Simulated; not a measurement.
# NaCl (001) on Ir(100): work function and capacitance, part 2 of 5

How does NaCl (001) on Ir(100) act as a gate dielectric or work-function layer?

Plane-wave DFT, PBE-D3(BJ), built-in PAW.

So far, work function, upper face (eV): step 2 (the bare metal) 5.52.

## (3) Film on the metal, relaxed, 10 atoms, units 1

System of this step: 1 unit of NaCl (001) on Ir(100). The cell holds 10 atoms: 8 Ir, 1 Na and 1 Cl. Cell: a = 3.988 Å, b = 3.988 Å, c = 26.140 Å, α = 90.0°, β = 90.0°, γ = 90.0°. Regions: metal, 8 atoms (8 Ir); film, 2 atoms (1 Na and 1 Cl). Vacuum lies along c.

The structure is relaxed first, because levels and dipoles at a surface follow the positions of the outer atoms.

input.yaml

```yaml
crystal:
  lattice:
    - [3.98808225, 0.0, 0.0]
    - [0.0, 3.98808225, 0.0]
    - [0.0, 0.0, 26.1397545145]
  atoms:
    - { symbol: Ir, position: [0.0, 0.5, 0.3443031569] }
    - { symbol: Ir, position: [0.5, 0.0, 0.3443031569] }
    - { symbol: Ir, position: [0.0, 0.0, 0.415564404] }
    - { symbol: Ir, position: [0.5, 0.5, 0.415564404] }
    - { symbol: Ir, position: [0.0, 0.5, 0.486825651] }
    - { symbol: Ir, position: [0.5, 0.0, 0.486825651] }
    - { symbol: Ir, position: [0.0, 0.0, 0.5580868981] }
    - { symbol: Ir, position: [0.5, 0.5, 0.5580868981] }
    - { symbol: Na, position: [0.5, 0.5, 0.6556968431] }
    - { symbol: Cl, position: [0.0, 0.0, 0.6556968431] }
kpoints:
  mp_grid: { grid: [8, 8, 1] }
hamiltonian:
  xc: pbe
  dispersion: d3bj
scf:
  occupations: { method: fermi_dirac, width: 0.1 }
  convergence: { dr2_threshold: 1.0e-09 }
efield:
  axis: 3
  dipole_correction: true
  ramp_position: 0.97
  ramp_width: 0.06
relax:
  f_tol: 0.01
  max_steps: 90
  constraints: [{ sites: [0, 1, 2, 3] }]
output:
  write_potential: true
  write_density: true
  volumetric_format: npy
```

Started as:

```
dft run input.yaml --threads 4 --pin off --max-ram 8192MiB --backend cpu --events-out ev --progress --plain --runs-dir out
```

Numbers of over 12 decimals in the logs are rounded to 6 here.

The log of the run:

```text
[...]
Crystal: 10 atoms, lattice volume = 415.748 Å³
Basis set: ecut = 420 eV, 8151 PW (Γ), exchange–correlation on 54×54×360 points (8 copies of the dense FFT grid, shifted against one another)
Bands: 92, of which v1, the nominal top of the filled ones, is band 76 counted from 1 (75 counted from 0)
Symmetry: 8 space group operations
[...]
k-points: 15 of 64
[...]
SCF iter   1: F=—  HF=-98050.266190 eV  |F-HF|=—  |Δ(HF+E_count)|=         —  Δρ=1.00e-2  dr2=5.08e0  ethr=1.77e-3  p=0.310 e·Å  D=1.35e-1 V/Å  ΔV_dip=-3.53 eV  dr2_dipole=1.17e0  V_vac-E_F(+/−)=1.66/5.18 eV  ⟨swp⟩=7.8  Hψ=5741  notcnv=0  defer=9
[...]
SCF iter  12: F=-98050.094186 eV  HF=-98050.094186 eV  |F-HF|=2.88e-9  |Δ(HF+E_count)|=   1.20e-8  Δρ=1.87e-7  dr2=1.51e-10  ethr=1.00e-12  p=0.237 e·Å  D=1.03e-1 V/Å  ΔV_dip=-2.70 eV  dr2_dipole=6.83e-12  V_vac-E_F(+/−)=2.79/5.49 eV  ⟨swp⟩=8.1  Hψ=7866  notcnv=0
SCF 1 converged in 12 iterations: F = -98050.094186 eV  dr2 = 1.51e-10
[...]
relax step   1: F+E_penalty+E_count = -98050.09418631 eV  Δ(F+E_penalty+E_count) = +0.000e0 eV  max|allowed force component| = 3.052e0 eV/Å  Δτ_max = 0.0000 Å  (12 SCF iters, accepted)
[...]
SCF iter  11: F=-98050.349848 eV  HF=-98050.349848 eV  |F-HF|=6.98e-10  |Δ(HF+E_count)|=   5.37e-9  Δρ=1.45e-7  dr2=1.67e-10  ethr=1.00e-12  p=0.234 e·Å  D=1.02e-1 V/Å  ΔV_dip=-2.67 eV  dr2_dipole=1.04e-11  V_vac-E_F(+/−)=2.85/5.52 eV  ⟨swp⟩=8.0  Hψ=8102  notcnv=0
SCF 2 converged in 11 iterations: F = -98050.349848 eV  dr2 = 1.67e-10
relax step   2: F+E_penalty+E_count = -98050.34984765 eV  Δ(F+E_penalty+E_count) = -2.557e-1 eV  max|allowed force component| = 1.066e0 eV/Å  Δτ_max = 0.1976 Å  (11 SCF iters, accepted)
SCF iter   1: F=—  HF=-98050.397527 eV  |F-HF|=—  |Δ(HF+E_count)|=         —  Δρ=2.57e-3  dr2=1.59e-2  ethr=2.16e-3  p=0.234 e·Å  D=1.02e-1 V/Å  ΔV_dip=-2.67 eV  dr2_dipole=2.82e-5  V_vac-E_F(+/−)=2.85/5.52 eV  ⟨swp⟩=4.3  Hψ=2562  notcnv=0  defer=31
[...]
SCF iter  10: F=-98050.397278 eV  HF=-98050.397278 eV  |F-HF|=8.59e-10  |Δ(HF+E_count)|=   8.00e-9  Δρ=1.42e-7  dr2=1.88e-10  ethr=1.00e-12  p=0.244 e·Å  D=1.06e-1 V/Å  ΔV_dip=-2.78 eV  dr2_dipole=3.74e-12  V_vac-E_F(+/−)=2.74/5.52 eV  ⟨swp⟩=8.7  Hψ=8256  notcnv=0
SCF 3 converged in 10 iterations: F = -98050.397278 eV  dr2 = 1.88e-10
relax step   3: F+E_penalty+E_count = -98050.39727753 eV  Δ(F+E_penalty+E_count) = -4.743e-2 eV  max|allowed force component| = 1.344e-1 eV/Å  Δτ_max = 0.0880 Å  (10 SCF iters, accepted)
[...]
relax step   4: F+E_penalty+E_count = -98050.40026130 eV  Δ(F+E_penalty+E_count) = -2.984e-3 eV  max|allowed force component| = 3.311e-2 eV/Å  Δτ_max = 0.0234 Å  (9 SCF iters, accepted)
SCF iter   1: F=—  HF=-98050.400187 eV  |F-HF|=—  |Δ(HF+E_count)|=         —  Δρ=3.61e-4  dr2=1.47e-3  ethr=7.80e-6  p=0.237 e·Å  D=1.03e-1 V/Å  ΔV_dip=-2.70 eV  dr2_dipole=4.99e-4  V_vac-E_F(+/−)=2.81/5.51 eV  ⟨swp⟩=2.1  Hψ=2488  notcnv=0  defer=31
[...]
SCF iter   8: F=-98050.400498 eV  HF=-98050.400498 eV  |F-HF|=2.71e-9  |Δ(HF+E_count)|=   8.12e-9  Δρ=2.93e-7  dr2=5.94e-10  ethr=1.00e-12  p=0.233 e·Å  D=1.02e-1 V/Å  ΔV_dip=-2.66 eV  dr2_dipole=2.23e-11  V_vac-E_F(+/−)=2.86/5.51 eV  ⟨swp⟩=7.4  Hψ=9386  notcnv=0
SCF 5 converged in 8 iterations: F = -98050.400498 eV  dr2 = 5.94e-10
relax step   5: F+E_penalty+E_count = -98050.40049757 eV  Δ(F+E_penalty+E_count) = -2.363e-4 eV  max|allowed force component| = 9.111e-3 eV/Å  Δτ_max = 0.0147 Å  (8 SCF iters, accepted)
NSCF: frozen V_eff on 15 k-points
[...]
WARN: The input density's exchange-correlation potential varies sharply where the density is thin. Do not read a vacuum level from v_tot or v_xc, or from such a field of the output density. On a cell that repeats whose density bears no net charge and no dipole along the vacuum's axis use v_es (v_loc + v_h of the components); under efield.dipole_correction with no amplitude use v_es + v_field, which holds any external [...]
SCF converged after 8 iterations
Free energy (F): -98050.400498 eV
[...]
Internal energy: -98049.984225 eV  (E = F + TS)
E sigma→0 (E₀):  -98050.192361 eV
Entropy (-TS):   -0.416272 eV (-41.627 meV/atom)
Fermi energy:    4.797153 eV
Dipole field:    D = 0.101595 V/Å  (p = 0.233421 e·Å, saw-weighted, corrected)
Work function:   Φ+ = 2.8588 eV   Φ− = 5.5145 eV
[...]
--- Forces (eV/Å), atoms counted from 1 ---
  atom   1  Ir     0.00000000     0.00000000     1.00788406
  atom   2  Ir    -0.00000000     0.00000000     1.00788406
  atom   3  Ir     0.00000000     0.00000000    -0.95325636
  atom   4  Ir    -0.00000000     0.00000000    -1.04803624
  atom   5  Ir     0.00000000     0.00000000    -0.00107248
  atom   6  Ir     0.00000000     0.00000000    -0.00107248
  atom   7  Ir     0.00000000     0.00000000    -0.00911066
  atom   8  Ir     0.00000000     0.00000000    -0.00202798
  atom   9  Na     0.00000000     0.00000000     0.00004336
  atom  10  Cl     0.00000000     0.00000000    -0.00125596
  max |Σ_I F_I| component: 2.07e-5 eV/Å
--- Band table (eV; the first three rows and the last of 15) ---
  k-point 0: bands = [... 72 lower, 4.9811, 4.9811, 5.2365, 5.3800, 5.6458, 5.6881, 5.7499, 5.8109, ... 12 higher]
  k-point 1: bands = [... 72 lower, 4.7510, 4.8117, 5.0936, 5.1212, 5.1927, 5.4587, 5.4866, 5.5937, ... 12 higher]
  k-point 2: bands = [... 72 lower, 4.3257, 4.4275, 4.4519, 4.8249, 4.8797, 4.8831, 5.0318, 5.3874, ... 12 higher]
  k-point 14: bands = [... 72 lower, 4.5451, 4.5451, 4.5605, 4.7456, 5.5882, 5.6089, 5.6089, 5.7335, ... 12 higher]
--- Relaxed structure (5 steps of the walk, 5 accepted, 0 SCFs on fresh bases) ---
  F+E_penalty+E_count = -98050.40049757 eV   max|allowed force component| = 9.111e-3 eV/Å
  atoms:
    - { symbol: Ir, position: [0.0, 0.5, 0.3443031569] }
    - { symbol: Ir, position: [0.5, 0.0, 0.3443031569] }
    - { symbol: Ir, position: [0.0, 0.0, 0.415564] }
    - { symbol: Ir, position: [0.5, 0.5, 0.415564] }
    - { symbol: Ir, position: [0, 0.5, 0.488303] }
    - { symbol: Ir, position: [0.5, 0.0, 0.488303] }
    - { symbol: Ir, position: [0, 0.0, 0.559351] }
    - { symbol: Ir, position: [0.5, 0.5, 0.553101] }
    - { symbol: Na, position: [0.5, 0.5, 0.660317] }
    - { symbol: Cl, position: [0, 0.0, 0.659861] }
```

Run time: 2.9 min. Hardware: 4 threads of Intel Xeon at 2.50GHz (Skylake/Cascade Lake), shared host; peak memory 1.2 GiB; 7.7 min of CPU time.

This run has no spin polarisation, although Ir can carry a moment.

Step by step:

```
step  energy less that of the first step (eV)  largest force component (eV/Å)
   1                                   0.0000                          3.0525
   2                                  -0.2557                          1.0655
   3                                  -0.3031                          0.1344
   4                                  -0.3061                          0.0331
   5                                  -0.3063                          0.0091
```

Forces are held to the 8 operations that the run works with; a distortion that breaks them can't arise in this run.

The atoms that moved most (Å):

```
atom     dx     dy      dz  length
 Ir8  0.000  0.000  -0.130   0.130
 Na9  0.000  0.000   0.121   0.121
Cl10  0.000  0.000   0.109   0.109
 Ir5  0.000  0.000   0.039   0.039
 Ir6  0.000  0.000   0.039   0.039
 Ir7  0.000  0.000   0.033   0.033
```

Final coordinates:

```cif
data_structure
_symmetry_space_group_name_H-M 'P 1'
_symmetry_Int_Tables_number 1
_cell_length_a 3.9881
_cell_length_b 3.9881
_cell_length_c 26.1398
_cell_angle_alpha 90.000
_cell_angle_beta 90.000
_cell_angle_gamma 90.000
_cell_volume 415.75
loop_
_atom_site_label
_atom_site_type_symbol
_atom_site_fract_x
_atom_site_fract_y
_atom_site_fract_z
_atom_site_occupancy
Ir1 Ir 0.00000 0.50000 0.34430 1
Ir2 Ir 0.50000 0.00000 0.34430 1
Ir3 Ir 0.00000 0.00000 0.41556 1
Ir4 Ir 0.50000 0.50000 0.41556 1
Ir5 Ir 0.00000 0.50000 0.48830 1
Ir6 Ir 0.50000 0.00000 0.48830 1
Ir7 Ir 0.00000 0.00000 0.55935 1
Ir8 Ir 0.50000 0.50000 0.55310 1
Na9 Na 0.50000 0.50000 0.66032 1
Cl10 Cl 0.00000 0.00000 0.65986 1
```

This step gave:

```yaml
energy_at_zero_smearing: -98050.1924 eV
work_function_upper_face: 2.859 eV
work_function_lower_face: 5.514 eV
dipole_along_the_normal: 0.2334 e·Å
step_between_the_vacuum_levels: -2.656 eV
```

Running mean over 1.863 and then 2.82 Å of the planar mean; the ramp of the sawtooth is left out. The electron's electrostatic potential energy less the Fermi level by z:

```
z (Å)  electron's electrostatic potential energy less the Fermi level (eV)
  3.5                                                                 5.51
  4.0                                                                 5.51
  4.5                                                                 5.51
  5.0                                                                 5.50
  5.5                                                                 5.44
  6.0                                                                 5.22
  6.5                                                                 4.42
  7.0                                                                 2.61
  7.5                                                              -0.0855
  8.0                                                                -3.11
  8.5                                                                -6.15
  9.0                                                                -8.95
  9.5                                                                -11.0
 10.0                                                                -12.0
 10.5                                                                -12.2
 11.0                                                                -12.3
 11.5                                                                -12.4
 12.0                                                                -12.6
 12.5                                                                -12.8
 13.0                                                                -12.8
 13.5                                                                -12.7
 14.0                                                                -11.8
 14.5                                                                -10.0
 15.0                                                                -7.83
 15.5                                                                -6.02
 16.0                                                                -4.63
 16.5                                                                -3.53
 17.0                                                                -2.74
 17.5                                                                -2.21
 18.0                                                                -1.48
 18.5                                                               -0.318
 19.0                                                                0.994
 19.5                                                                 2.09
 20.0                                                                 2.65
 20.5                                                                 2.81
 21.0                                                                 2.85
 21.5                                                                 2.85
 22.0                                                                 2.86
 22.5                                                                 2.86
 23.0                                                                 2.86
```

The relaxation took 5 steps and lowered the energy by 0.31 eV; the largest force on the free atoms ends at 0.0091 eV/Å.

The work function is now 2.86 eV, -2.66 eV from the bare metal.

## (4) Single point, 10 atoms, units 1, field 0.1 V/Å

A sawtooth potential applies the field, turning back in the middle of the vacuum. With the dipole correction the typed value is the field outside the slab. The induced dipole is small, so the SCF threshold is tight.

input.yaml

```yaml
crystal:
  lattice:
    - [3.98808225, 0.0, 0.0]
    - [0.0, 3.98808225, 0.0]
    - [0.0, 0.0, 26.1397545145]
  atoms:
    - { symbol: Ir, position: [0.0, 0.5, 0.3443031569] }
    - { symbol: Ir, position: [0.5, 0.0, 0.3443031569] }
    - { symbol: Ir, position: [0.0, 0.0, 0.415564404] }
    - { symbol: Ir, position: [0.5, 0.5, 0.415564404] }
    - { symbol: Ir, position: [0.0, 0.5, 0.4883032474] }
    - { symbol: Ir, position: [0.5, 0.0, 0.4883032474] }
    - { symbol: Ir, position: [0.0, 0.0, 0.5593506754] }
    - { symbol: Ir, position: [0.5, 0.5, 0.553100886] }
    - { symbol: Na, position: [0.5, 0.5, 0.6603165998] }
    - { symbol: Cl, position: [0.0, 0.0, 0.6598612404] }
kpoints:
  mp_grid: { grid: [8, 8, 1] }
hamiltonian:
  xc: pbe
  dispersion: d3bj
scf:
  occupations: { method: fermi_dirac, width: 0.1 }
  convergence: { dr2_threshold: 1.0e-10 }
efield:
  axis: 3
  dipole_correction: true
  ramp_position: 0.97
  ramp_width: 0.06
  amplitude: 0.1
output:
  write_potential: true
  write_density: true
  volumetric_format: npy
```

The log of the run:

```text
[...]
Crystal: 10 atoms, lattice volume = 415.748 Å³
Basis set: ecut = 420 eV, 8151 PW (Γ)
Bands: 92, of which v1, the nominal top of the filled ones, is band 76 counted from 1 (75 counted from 0)
Symmetry: 8 space group operations
[...]
k-points: 15 of 64
[...]
SCF iter   1: F=—  HF=-98051.804493 eV  |F-HF|=—  |Δ(HF+E_count)|=         —  Δρ=2.89e-2  dr2=5.88e0  ethr=3.10e-3  p=0.098 e·Å  D=4.25e-2 V/Å  ΔV_dip=-1.11 eV  dr2_dipole=7.29e-3  V_vac-E_F(+/−)=7.24/5.97 eV  ⟨swp⟩=8.3  Hψ=5999  notcnv=0  defer=12
[...]
SCF iter  13: F=-98050.428452 eV  HF=-98050.428452 eV  |F-HF|=1.46e-11  |Δ(HF+E_count)|=  5.82e-11  Δρ=5.60e-8  dr2=2.63e-11  ethr=1.00e-12  p=0.328 e·Å  D=1.43e-1 V/Å  ΔV_dip=-3.73 eV  dr2_dipole=2.60e-12  V_vac-E_F(+/−)=3.52/4.86 eV  ⟨swp⟩=13.0  Hψ=4161  notcnv=0
SCF 1 converged in 13 iterations: F = -98050.428452 eV  dr2 = 2.63e-11
[...]
SCF converged after 13 iterations
Free energy (F): -98050.428452 eV
[...]
Internal energy: -98050.012668 eV  (E = F + TS)
E sigma→0 (E₀):  -98050.220560 eV
Entropy (-TS):   -0.415784 eV (-41.578 meV/atom)
Fermi energy:    4.773422 eV
Dipole field:    D = 0.142592 V/Å  (p = 0.327616 e·Å, saw-weighted, corrected)
Work function:   not extracted (applied field tilts the vacuum); planar V_es + V_field profile in the machine report
[...]
--- Band table (eV; the first three rows and the last of 15) ---
  k-point 0: bands = [... 72 lower, 4.9577, 4.9577, 5.2121, 5.3560, 5.6218, 5.6644, 5.7400, 5.7872, ... 12 higher]
  k-point 1: bands = [... 72 lower, 4.7277, 4.7875, 5.0704, 5.0973, 5.1689, 5.4326, 5.4631, 5.5718, ... 12 higher]
  k-point 2: bands = [... 72 lower, 4.3018, 4.4025, 4.4282, 4.8023, 4.8564, 4.8595, 5.0088, 5.3637, ... 12 higher]
  k-point 14: bands = [... 72 lower, 4.5214, 4.5214, 4.5366, 4.7218, 5.5645, 5.5851, 5.5851, 5.7108, ... 12 higher]
```

Wall time 56 s (4 threads); peak memory 1.4 GiB; 2.6 min of CPU time.

In the SCF lines HF is the Harris–Foulkes energy and dr2 the Hartree energy of the density residual, in eV; the loop may stop once dr2 is under the threshold and the program's other checks hold. Hψ counts applications of the Hamiltonian.

This step gave:

```yaml
energy_at_zero_smearing: -98050.2206 eV
dipole_along_the_normal: 0.3276 e·Å
```

The dipole is 0.328 e·Å.

## (5) Atoms held, 10 atoms, units 1, field -0.1 V/Å

input.yaml: that of step 4 with these lines changed.

```diff
@@ -29,3 +29,3 @@
   ramp_width: 0.06
-  amplitude: 0.1
+  amplitude: -0.1
 output:
```

The log of the run:

```text
[...]
Crystal: 10 atoms, lattice volume = 415.748 Å³
Basis set: ecut = 420 eV, 8151 PW (Γ)
Bands: 92, of which v1, the nominal top of the filled ones, is band 76 counted from 1 (75 counted from 0)
Symmetry: 8 space group operations
[...]
k-points: 15 of 64
[...]
SCF iter   1: F=—  HF=-98051.791972 eV  |F-HF|=—  |Δ(HF+E_count)|=         —  Δρ=2.89e-2  dr2=6.02e0  ethr=3.10e-3  p=-0.098 e·Å  D=-4.25e-2 V/Å  ΔV_dip=1.11 eV  dr2_dipole=5.80e-3  V_vac-E_F(+/−)=5.97/7.27 eV  ⟨swp⟩=8.3  Hψ=6016  notcnv=0  defer=14
[...]
SCF iter  13: F=-98050.381781 eV  HF=-98050.381781 eV  |F-HF|=1.02e-10  |Δ(HF+E_count)|=  2.47e-10  Δρ=7.10e-8  dr2=3.31e-11  ethr=1.00e-12  p=0.139 e·Å  D=6.04e-2 V/Å  ΔV_dip=-1.58 eV  dr2_dipole=3.34e-12  V_vac-E_F(+/−)=2.14/6.12 eV  ⟨swp⟩=12.5  Hψ=4320  notcnv=0
SCF 1 converged in 13 iterations: F = -98050.381781 eV  dr2 = 3.31e-11
[...]
SCF converged after 13 iterations
Free energy (F): -98050.381781 eV
[...]
Internal energy: -98049.965012 eV  (E = F + TS)
E sigma→0 (E₀):  -98050.173397 eV
Entropy (-TS):   -0.416769 eV (-41.677 meV/atom)
Fermi energy:    4.818779 eV
Dipole field:    D = 0.060438 V/Å  (p = 0.138860 e·Å, saw-weighted, corrected)
Work function:   not extracted (applied field tilts the vacuum); planar V_es + V_field profile in the machine report
[...]
--- Band table (eV; the first three rows and the last of 15) ---
  k-point 0: bands = [... 72 lower, 5.0024, 5.0024, 5.2587, 5.4019, 5.6677, 5.7098, 5.7508, 5.8324, ... 12 higher]
  k-point 1: bands = [... 72 lower, 4.7722, 4.8338, 5.1145, 5.1431, 5.2144, 5.4826, 5.5080, 5.6128, ... 12 higher]
  k-point 2: bands = [... 72 lower, 4.3476, 4.4505, 4.4736, 4.8454, 4.9009, 4.9046, 5.0527, 5.4090, ... 12 higher]
  k-point 14: bands = [... 72 lower, 4.5667, 4.5667, 4.5824, 4.7672, 5.6097, 5.6307, 5.6307, 5.7541, ... 12 higher]
```

The job ended after 53 s (4 threads; peak memory 1.3 GiB).

This step gave:

```
energy at zero smearing : -98050.1734 eV
dipole along the normal : 0.1389 e·Å
```

The dipole is 0.139 e·Å.

(Continued in part 3 of 5.)

[Logs are printed without paths, hosts, clocks, repeated set-up lines and the standing remarks that a program may print on its own settings, such as how far it seeks lower states.]

[Hosts, paths, dates, database ids (printed as entryN), source tags and the programs' standing remarks are cut or masked in the printed files.]

[Maps of the electrostatic potential energy from the program leave out the sawtooth potential of an applied field or a dipole correction, so their vacuum need not be flat; planar profiles and work functions include it.]
